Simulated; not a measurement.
# λ, α²F and ρ(T) of CaPb in the L10 ordering, part 2 of 3

How good a conductor is CaPb in the L10 ordering when only phonons scatter, and how much computing does the answer need?

DFT PBEsol, scalar-relativistic, plane waves, PAW.

So far. Step 3 (Relaxation): The largest force is now zero by symmetry and the largest stress component 0.018 GPa. The relaxed cell has a = 3.535, c = 4.560 Å (conventional setting).

The structure was built from a prototype and need not be the compound's stable phase.

### Step 4. Relaxing tightly for phonons

No force is left; the cell is relaxed once more with another smearing and tight thresholds.

File input.yaml:

```yaml
crystal:
  lattice:
    - [3.5349300774, 0.0, 0.0]
    - [0.0, 3.5349300774, 0.0]
    - [0.0, 0.0, 4.559841483]
  atoms:
    - { symbol: Ca, position: [0.0, 0.0, 0.0] }
    - { symbol: Pb, position: [0.5, 0.5, 0.5] }
kpoints:
  mp_grid: { grid: [8, 8, 6] }
hamiltonian:
  xc: pbesol
scf:
  occupations: { method: methfessel_paxton, width: 0.2 }
output:
  forces: true
  stress: true
  eigenvalues: true
relax:
  adjacent_minimum: "off"
  f_tol: 0.001
  max_steps: 60
  cell: { stress_tol: 0.01 }
```

The run is started by

```bash
$ dft run input.yaml --threads 4 --pin off --max-ram 8192MiB --backend cpu --events-out ev --progress --plain --runs-dir out
```

Numbers of over 12 decimals in the logs are rounded to 6 here.

Log:

```text
[the first part of the log is left out]
  E_xc         = -354.787127
  E_vxc        = -303.265332  (∫ρ·V_xc dr)
  E_paw        = -11095.251499  (= ΣΔE_a)
  E_vpaw       = -405.102667  (= ΣTr[D̂ρ^β])
  E_aug_tail   = 0.000040  (compensation charges beyond the density's cutoff)
  E_ewald      = -1989.659541
  E_core_change = 0.180911  (= ΣΔE_core)
  E_smearing   = 0.000026  (= −TS)
  E_closure    = 0.000000  (closes the sum)
  Σ components = -13549.822358   (vs F -13549.822358, Δ=0.00e0)
[...]
--- Stress (GPa, compression-positive) ---
        0.004032       0.000000       0.000000
        0.000000       0.004032       0.000000
        0.000000       0.000000       0.003816
  P = ⅓ Tr σ = 0.0040 GPa (0.040 kbar)
--- Band table (eV; the first three rows and the last of 60) ---
[...]
--- Relaxed structure (3 steps of the walk, 3 accepted, 1 SCFs on fresh bases) ---
[...]
cell:  # Å, volume = 56.9447 Å³
    - [3.529327, 0, 0.0]
    - [0, 3.529327, 0.0]
    - [0.0, 0.0, 4.571617]
  atoms:
    - { symbol: Ca, position: [0, 0, 0.0] }
    - { symbol: Pb, position: [0.5, 0.5, 0.500000] }
```

The job ended after 2.9 s (4 threads of Arm Neoverse V2, shared host; peak memory 0.38 GiB; 10 s of CPU time).

Relaxation path:

```csv
step,energy less that of the first step (eV),largest force component (eV/Å),pressure (GPa),volume (Å³)
1,0.0000,0.0000,0.00,56.98
2,0.0000,0.0000,-0.01,56.99
3,-0.0001,0.0000,0.00,56.94
4,-0.0001,0.0000,0.00,56.94
```

The log counts 1 steps on a newly chosen plane-wave basis, not all of them marked here; energy and pressure can jump at such steps.

```csv
"conventional cell, symmetrised",before,after,change
a (Å),3.535,3.529,-0.2 %
b (Å),3.535,3.529,-0.2 %
c (Å),4.560,4.572,+0.3 %
volume (Å³/atom),28.49,28.47,-0.1 %
```

The relaxed structure:

```cif
data_structure
_symmetry_space_group_name_H-M 'P 1'
_symmetry_Int_Tables_number 1
_cell_length_a 3.5293
_cell_length_b 3.5293
_cell_length_c 4.5716
_cell_angle_alpha 90.000
_cell_angle_beta 90.000
_cell_angle_gamma 90.000
_cell_volume 56.94
loop_
_atom_site_label
_atom_site_type_symbol
_atom_site_fract_x
_atom_site_fract_y
_atom_site_fract_z
_atom_site_occupancy
Ca1 Ca 0.00000 0.00000 0.00000 1
Pb2 Pb 0.50000 0.50000 0.50000 1
```

Numbers from this step:

```yaml
pressure: 0.003960 GPa
volume_per_atom: 28.47 Å³
```

The largest force is now zero by symmetry and the largest stress component 0.0040 GPa, small enough for phonons.

### Step 5. Phonons: q 1×1×1, k 5×5×4

The zone-centre modes are the cheapest first test of the structure; they say nothing on other wavevectors.

File input.yaml:

```yaml
crystal:
  lattice:
    - [3.5293267267, 0.0, 0.0]
    - [0.0, 3.5293267267, 0.0]
    - [0.0, 0.0, 4.5716165078]
  atoms:
    - { symbol: Ca, position: [0.0, 0.0, 0.0] }
    - { symbol: Pb, position: [0.5, 0.5, 0.5] }
kpoints:
  mp_grid: { grid: [5, 5, 4] }
hamiltonian:
  xc: pbesol
scf:
  occupations: { method: methfessel_paxton, width: 0.2 }
output:
  eigenvalues: true
phonons:
  method: dfpt
  qmesh: [1, 1, 1]
  temperatures: { t_max: 1000, t_step: 50 }
  qpath:
    path:
      - [[0.0, 0.0, 0.0], [0.0, 0.5, 0.0], [0.5, 0.5, 0.0], [0.0, 0.0, 0.0], [0.0, 0.0, 0.5], [0.0, 0.5, 0.5], [0.5, 0.5, 0.5], [0.0, 0.0, 0.5]]
      - [[0.0, 0.5, 0.0], [0.0, 0.5, 0.5]]
      - [[0.5, 0.5, 0.0], [0.5, 0.5, 0.5]]
    npoints: 10
```

Log:

```text
zone centre: on kpoints.mp_grid the ground state, and the responses unless they are solved on pairs of k-points, stand on 27 of the mesh's 100 k-points, reduced under 8 symmetry operations, with k and −k counted as one. Each operation leaves every solved displacement unchanged or reverses it
[...]
Crystal: 2 atoms, lattice volume = 56.945 Å³
Basis set: ecut = 420 eV, 1139 PW (Γ), exchange–correlation on 48×48×64 points (8 copies of the dense FFT grid, shifted against one another)
Bands: 16, of which v1, the nominal top of the filled ones, is band 12 counted from 1 (11 counted from 0)
Symmetry: 16 space group operations
k-points: 27 of 100 (irreducible under 8 space group operations)
[...]
SCF iter   1: F=—  HF=-13549.692799 eV  |F-HF|=—  |Δ(HF+E_count)|=         —  Δρ=3.15e-3  dr2=7.57e-3  ethr=1.77e-3  ⟨swp⟩=6.8  Hψ=2552  notcnv=0
[...]
SCF iter  10: F=-13549.690449 eV  HF=-13549.690449 eV  |F-HF|=1.82e-12  |Δ(HF+E_count)|=  3.64e-12  S|Δr|=    0.00e0  Δρ=3.53e-8  dr2=6.33e-13  ethr=1.00e-12  ⟨swp⟩=5.9  Hψ=1819  notcnv=0
SCF 1 converged in 10 iterations: F = -13549.690449 eV  dr2 = 6.33e-13
[...]
phonons: the bands overlap, so this run is a metal and interpolates without the dipole-dipole term. If the crystal is really an insulator or semiconductor, its LO-TO splitting is missing
DFPT response loops at Γ: preconditioner auto → Kerker (q_TF=auto, 2.362 Å⁻¹) (partly filled bands, converged f_vac=0.000); β = 1.00, the filter's whole step (`scf.mixing.beta` (0.50) is not read by the response loops under this deck's `scf.mixing.preconditioner`; to damp them name `kerker` or `kerker_dos`, under which they read `scf.mixing.beta`, and type it under 1.00, their step now; both keys bind the ground state too); Broyden in place of MSR1
SCF converged after 10 iterations
Stability not checked: this state was not tested for a lower state beside it, because cold or Methfessel-Paxton smearing, or corrected tetrahedra, fill the levels in a way that the test cannot read (fill_not_monotonic; see scf.lower_state_search)
Free energy (F): -13549.690449 eV
[...]
Internal energy: -13549.685739 eV  (E = F + TS)
E sigma→0 (E₀):  -13549.689272 eV
Entropy (-TS):   -0.004710 eV (-2.355 meV/atom)
Fermi energy:    9.793731 eV
[...]
--- Band table (eV; the first three rows and the last of 27) ---
  k-point 0: bands = [... 8 lower, -6.7233, -0.3676, 9.1310, 9.7872, 10.9892, 13.1895, 13.1895, 13.7185]
  k-point 1: bands = [... 8 lower, -6.7213, -0.0873, 6.7360, 11.0247, 11.8131, 12.2313, 12.2313, 14.4084]
  k-point 2: bands = [... 8 lower, -6.7194, 0.2534, 5.5187, 11.0617, 11.8194, 11.8194, 12.6497, 14.3963]
  k-point 26: bands = [... 8 lower, -6.6394, 2.7844, 7.8158, 8.0248, 8.1885, 12.5210, 12.8435, 13.0376]
--- Phonons (Γ-DFPT): 4 representative perturbations + reference, on 27 of 100 k-points (Σ response iterations 12) ---
  k mesh reduced under 8 symmetry operations, with k and −k counted as one. Each operation leaves every solved displacement unchanged or reverses it
  ASR residual: 1.996e-5 → 0.000e0 eV/Å²; symmetrization residual: 7.955e-6 eV/Å²
  ASR residual per site (eV/Å²): 4.95e-6 2.00e-5
  Γ frequencies (cm⁻¹): 0.00 0.00 0.00 112.28 112.28 176.95
--- Phonons (arbitrary-q DFPT): 1 irreducible q on the 1×1×1 mesh ---
  q = [0.0000, 0.0000, 0.0000] (star 1, of the zone-centre solve; hermiticity 4.11e-6, symmetrization 2.36e-13): -0.00 0.00 0.00 112.28 112.28 176.95
  sum rule: each row above includes the acoustic sum rule's correction from the zone centre's row sums; it moved no ω² by more than (0.18 cm⁻¹)²
  mesh force constants: q→R imaginary residual 0.00e0; ASR residual 1.996e-5 → 0.000e0 eV/Å²; symmetrization residual 4.441e-16 eV/Å²
  interpolated dispersion: 93 rows × 6 modes
  density of states and harmonic sums: on the 18×18×14 q-mesh, interpolated from the force constants of a 1×1×1 supercell (no non-analytic term)
  largest difference from the sums on the solved wave vectors: F 7.13e-1 eV, S 9.71e-4 and C_V 2.58e-4 eV/K
  zero-point energy: 0.032280 eV/cell   skipped modes (ω ≤ 0): 3   left out of the sums: 1.10e-4 of the cell's modes: C_V's classical limit lies that fraction below 3 k_B per atom; for a crystal, a wire or a layer, F and S can be off by more, and a phonons.interpolated_qmesh denser along its periods is the remedy for the sampling
```

Run time: 2.7 s. Hardware: 4 threads; peak memory 0.41 GiB.

The column dr2 measures how far the density is from self-consistency, as an energy; F and HF (Harris–Foulkes) agree once it is small.

The optical modes at the zone centre lie at 112 and 177 cm⁻¹.

### Step 6. Coupling and resistivity: q 1×1×1, k 5×5×4, scattering 8×8×8

A first run on coarse meshes.

Edit input.yaml of step 5 so:

```diff
@@ -26 +26,5 @@
     npoints: 10
+  electrical_resistivity:
+    mesh: [8, 8, 8]
+    temperatures: [20.0, 50.0, 77.0, 100.0, 150.0, 200.0, 300.0, 400.0, 600.0, 800.0]
+  electron_occupations: "off"
```

Log:

```text
[...]
Crystal: 2 atoms, lattice volume = 56.945 Å³
Basis set: ecut = 420 eV, 1139 PW (Γ), exchange–correlation on 48×48×64 points (8 copies of the dense FFT grid, shifted against one another)
Bands: 16, of which v1, the nominal top of the filled ones, is band 12 counted from 1 (11 counted from 0)
Symmetry: 16 space group operations
k-points: 27 of 100 (irreducible under 8 space group operations)
[...]
SCF iter   1: F=—  HF=-13549.692799 eV  |F-HF|=—  |Δ(HF+E_count)|=         —  Δρ=3.15e-3  dr2=7.57e-3  ethr=1.77e-3  ⟨swp⟩=6.8  Hψ=2552  notcnv=0
[...]
SCF iter  10: F=-13549.690449 eV  HF=-13549.690449 eV  |F-HF|=1.82e-12  |Δ(HF+E_count)|=  3.64e-12  S|Δr|=    0.00e0  Δρ=3.53e-8  dr2=6.33e-13  ethr=1.00e-12  ⟨swp⟩=5.9  Hψ=1819  notcnv=0
SCF 1 converged in 10 iterations: F = -13549.690449 eV  dr2 = 6.33e-13
[...]
k-points: 18 of 100
SCF iter   1: F=—  HF=-13549.692804 eV  |F-HF|=—  |Δ(HF+E_count)|=         —  Δρ=3.14e-3  dr2=7.56e-3  ethr=1.77e-3  ⟨swp⟩=6.7  Hψ=1700  notcnv=0
[...]
SCF iter  10: F=-13549.690449 eV  HF=-13549.690449 eV  |F-HF|=3.64e-12  |Δ(HF+E_count)|=  1.82e-12  S|Δr|=    0.00e0  Δρ=4.87e-8  dr2=1.19e-12  ethr=1.00e-12  ⟨swp⟩=2.3  Hψ=582  notcnv=0
SCF 2 converged in 10 iterations: F = -13549.690449 eV  dr2 = 1.19e-12
NSCF: frozen V_eff on 75 k-points
SCF converged after 10 iterations
[...]
Free energy (F): -13549.690449 eV
[...]
Internal energy: -13549.685739 eV  (E = F + TS)
E sigma→0 (E₀):  -13549.689272 eV
Entropy (-TS):   -0.004710 eV (-2.355 meV/atom)
Fermi energy:    9.793731 eV
[...]
--- Band table (eV; the first three rows and the last of 27) ---
  k-point 0: bands = [... 8 lower, -6.7233, -0.3676, 9.1310, 9.7872, 10.9892, 13.1895, 13.1895, 13.7185]
  k-point 1: bands = [... 8 lower, -6.7213, -0.0873, 6.7360, 11.0247, 11.8131, 12.2313, 12.2313, 14.4084]
  k-point 2: bands = [... 8 lower, -6.7194, 0.2534, 5.5187, 11.0617, 11.8194, 11.8194, 12.6497, 14.3963]
  k-point 26: bands = [... 8 lower, -6.6394, 2.7844, 7.8158, 8.0248, 8.1885, 12.5210, 12.8435, 13.0376]
[...]
ASR residual: 1.107e-5 → 0.000e0 eV/Å²; symmetrization residual: 8.023e-7 eV/Å²
  ASR residual per site (eV/Å²): 1.11e-5 8.54e-6
  Γ frequencies (cm⁻¹): 0.00 0.00 0.00 112.28 112.28 176.95
--- Phonons (arbitrary-q DFPT): 1 irreducible q on the 1×1×1 mesh ---
[...]
interpolated dispersion: 93 rows × 6 modes
[...]
--- Electrical resistivity: potentials and phonons of a 1×1×1 supercell ---
  scattering by harmonic phonons alone, with no dipole-dipole term; scattering by other electrons, impurities, surfaces and spin disorder is left out, and so is spin–orbit coupling
  the resistivity is that of a variational response, whose dependence on the energy is improved iteratively
  at the Fermi level of each mesh (of a tensor a third of its trace):
           mesh   spin    states/(eV spin)  plasma energy (eV)         λ      λ_tr    ħω_log (meV)
          8×8×8                     0.3321              5.5293    0.3919    0.4116           7.394
          4×4×4                     0.5067              5.6924    0.5493    0.5958           7.478
  resistivity on the deck's mesh, µΩ·cm:
     T (K)       trace/3  mesh converged            xx            yy            zz    lowest order   relaxation time
     20.00     2.9464e-1              no     2.1601e-1     2.1601e-1     4.5190e-1       4.0964e-1         2.9786e-1
     50.00      2.4111e0              no      1.5824e0      1.5824e0      4.0685e0        2.6224e0          2.3706e0
     77.00      4.6648e0              no      2.8838e0      2.8838e0      8.2266e0        4.8697e0          4.5690e0
    100.00      6.5537e0              no      3.9552e0      3.9552e0      1.1751e1        6.7584e0          6.4033e0
    150.00      1.0523e1              no      6.2164e0      6.2164e0      1.9136e1        1.0767e1          1.0257e1
    200.00      1.4406e1              no      8.4485e0      8.4485e0      2.6320e1        1.4716e1          1.4030e1
    300.00      2.2100e1              no      1.2913e1      1.2913e1      4.0473e1        2.2560e1          2.1518e1
    400.00      2.9750e1              no      1.7388e1      1.7388e1      5.4473e1        3.0346e1          2.8972e1
    600.00      4.4929e1              no      2.6372e1      2.6372e1      8.2043e1        4.5801e1          4.3770e1
    800.00      6.0084e1              no      3.5474e1      3.5474e1      1.0930e2        6.1305e1          5.8545e1
  mean free path at 20 K (of a tensor a third of its trace): 917 nm by what each carries, 711 by the Fermi surface alone
  Hall coefficient in a weak field at 20 K (a third of the trace): 5.627e-11 m³/C (how far it moves between the two finest meshes is not known); by each state's relaxation time: 7.319e-11 m³/C; by a constant relaxation time: -3.504e-11 m³/C
[...]
the resistivity times a path that all electrons share, by the Fermi surface of the deck's mesh alone (a third of the trace): 2.247e-15 Ω·m²
  not converged in the mesh (λ; λ_tr; the resistivity at 20 K by 33.16 %; the resistivity at 50 K by 41.16 %; the resistivity at 77 K by 40.20 %; the resistivity at 100 K by 39.81 %; the resistivity at 150 K by 39.31 %; the resistivity at 200 K by 38.80 %; the resistivity at 300 K by 37.92 %; the resistivity at 400 K by 37.65 %; the resistivity at 600 K by 38.14 %; the resistivity at 800 K by 39.88 %): between neighb [...]
  vibrations of 1 cell: unjudged by the run; compare a larger repeat
  the changes of the potential over all sites missed a rigid shift's by 0.00 % (the site terms' by 0.26 %)
  between the force constants' wavevectors the phonons are obtained by Fourier interpolation alone: phonons.electron_occupations is off
```

Elapsed: 12 s, on 4 threads; peak memory 0.65 GiB.

This step gave:

- resistivity at 300 K: 22.1 μΩ cm, mean of the axes
- coupling constant λ: 0.3919
- density of states at the Fermi level: 0.3321 states/eV a spin and cell
- log mean phonon energy ħω_log: 7.394 meV
- transport coupling constant λ_tr: 0.4458, 0.4458, 0.3434 (xx, yy, zz)
- Drude plasma energy: 6.392, 6.392, 3.162 eV (xx, yy, zz)
- resistivity times mean free path: 13.25, 13.25, 40.93 × 10⁻¹⁶ Ω m² (xx, yy, zz)
- second-moment phonon energy ħω₂: 9.23 meV, from the broadened α²F curve
- coupling λ by branch: 0.114, 0.114, 0.0552, 0.0455, 0.0455, 0.0186 (branches by rank of frequency)

Phonon-limited, linearised Boltzmann equation on a 8x8x8 mesh. The resistivity by temperature; values in μΩ cm:

```csv
temperature (K),along x,along z
20,0.216,0.452
50,1.58,4.07
77,2.88,8.23
100,3.96,11.8
150,6.22,19.1
200,8.45,26.3
300,12.9,40.5
400,17.4,54.5
600,26.4,82.0
800,35.5,109
```

By its own test the run is not converged in the mesh. λ = 0.392 and 22.1 μΩ cm at 300 K. The run's own test puts 38 % between its two finest meshes on the component of the resistivity at 300 K that moves most, so it is not converged. By the run's own test λ moves by 40 % between its two finest scattering meshes. The zone centre is the only q point.

### Step 7. Coupling and resistivity: q 2×2×2, k 6×6×6, scattering 12×12×8

The next rung changes the q mesh, which sets the reach of the force constants and couplings; the k mesh of the density and its response; the scattering mesh, which samples the Fermi surface.

Edit input.yaml of step 6 so:

```diff
@@ -9,3 +9,3 @@
 kpoints:
-  mp_grid: { grid: [5, 5, 4] }
+  mp_grid: { grid: [6, 6, 6] }
 hamiltonian:
@@ -18,3 +18,3 @@
   method: dfpt
-  qmesh: [1, 1, 1]
+  qmesh: [2, 2, 2]
   temperatures: { t_max: 1000, t_step: 50 }
@@ -27,4 +27,3 @@
   electrical_resistivity:
-    mesh: [8, 8, 8]
+    mesh: [12, 12, 8]
     temperatures: [20.0, 50.0, 77.0, 100.0, 150.0, 200.0, 300.0, 400.0, 600.0, 800.0]
-  electron_occupations: "off"
```

Log:

```text
[...]
Crystal: 2 atoms, lattice volume = 56.945 Å³
Basis set: ecut = 420 eV, 1139 PW (Γ), exchange–correlation on 48×48×64 points (8 copies of the dense FFT grid, shifted against one another)
Bands: 16, of which v1, the nominal top of the filled ones, is band 12 counted from 1 (11 counted from 0)
Symmetry: 16 space group operations
k-points: 40 of 216
[...]
400.00      3.4247e1              no      1.6487e1      1.6487e1      6.9766e1        3.4783e1          3.0852e1
    600.00      5.1351e1              no      2.5075e1      2.5075e1      1.0390e2        5.2211e1          4.6314e1
    800.00      6.8385e1              no      3.3869e1      3.3869e1      1.3742e2        6.9671e1          6.1723e1
[...]
vibrations of 8 cells: unjudged by the run; compare a larger repeat
[...]
[key lines of the parts left out:]
SCF converged after 10 iterations
Free energy (F): -13549.824522 eV
Fermi energy:    9.998851 eV
```

It took 47 s on 4 threads; peak memory 0.69 GiB; 3 min of CPU time.

This step gave:

* zero point energy: 0.03738 eV/cell
* share of imaginary modes in the plain interpolation between solved wavevectors: 0
* highest frequency, solved or plainly interpolated: 198.4 cm⁻¹
* Debye temperature (second moment): 211 K
* resistivity at 300 K: 25.62 μΩ cm, mean of the axes
* coupling constant λ: 0.3746
* density of states at the Fermi level: 0.3114 states/eV a spin and cell
* log mean phonon energy ħω_log: 7.477 meV
* transport coupling constant λ_tr: 0.4638, 0.4638, 0.3808 (xx, yy, zz)
* Drude plasma energy: 6.731, 6.731, 2.971 eV (xx, yy, zz)
* resistivity times mean free path: 12.5, 12.5, 49.28 × 10⁻¹⁶ Ω m² (xx, yy, zz)
* second-moment phonon energy ħω₂: 10.21 meV, from the broadened α²F curve
* coupling λ by branch: 0.144, 0.0939, 0.0591, 0.0249, 0.0226, 0.0304 (branches by rank of frequency)

By its own test the run is not converged in the mesh. λ = 0.375 and 25.6 μΩ cm at 300 K, against 0.392 and 22.1 in the run with q 1×1×1, k 5×5×4, scattering 8×8×8 (-4.4 % and +15.9 %). The run's own test puts 54 % between its two finest meshes on the component of the resistivity at 300 K that moves most, more than that change. By the run's own test λ moves by 13 % between its two finest scattering meshes.

### Step 8. Resistivity, another input

A variant of the input.

input.yaml, the sections that differ from step 7:

```yaml
kpoints:
  mp_grid: { grid: [5, 5, 4] }
scf:
  occupations: { method: methfessel_paxton, width: 0.2 }
  max_iter: 70
  mixing: { beta: 1.5, preconditioner: none }
phonons:
  method: dfpt
  qmesh: [1, 1, 1]
  temperatures: { t_max: 1000, t_step: 50 }
  qpath:
    path:
      - [[0.0, 0.0, 0.0], [0.0, 0.5, 0.0], [0.5, 0.5, 0.0], [0.0, 0.0, 0.0], [0.0, 0.0, 0.5], [0.0, 0.5, 0.5], [0.5, 0.5, 0.5], [0.0, 0.0, 0.5]]
      - [[0.0, 0.5, 0.0], [0.0, 0.5, 0.5]]
      - [[0.5, 0.5, 0.0], [0.5, 0.5, 0.5]]
    npoints: 10
  electrical_resistivity:
    mesh: [8, 8, 8]
    temperatures: [20.0, 50.0, 77.0, 100.0, 150.0, 200.0, 300.0, 400.0, 600.0, 800.0]
  electron_occupations: "off"
# crystal, hamiltonian, output: as in step 7
```

Log:

```text
Error: invalid value for `scf.mixing.beta`: must be finite and in (0, 1]; got 1.5
```

Run time: 0.02 s. Hardware: 4 threads; peak memory 0.032 GiB.

The program refused the input before any cycle.

The program's message: “Error: invalid value for `scf.mixing.beta`: must be finite and in (0, 1]; got 1.5”

The fault put into the input: mixing far too strong.

(Part 2 of 3 ends here.)

[Logs are printed without paths, hosts, clocks, repeated set-up lines and the standing remarks that a program may print on its own settings, such as how far it seeks lower states.]

[Hosts, paths, dates, database ids (printed as entryN), source tags and the programs' standing remarks are cut or masked in the printed files.]
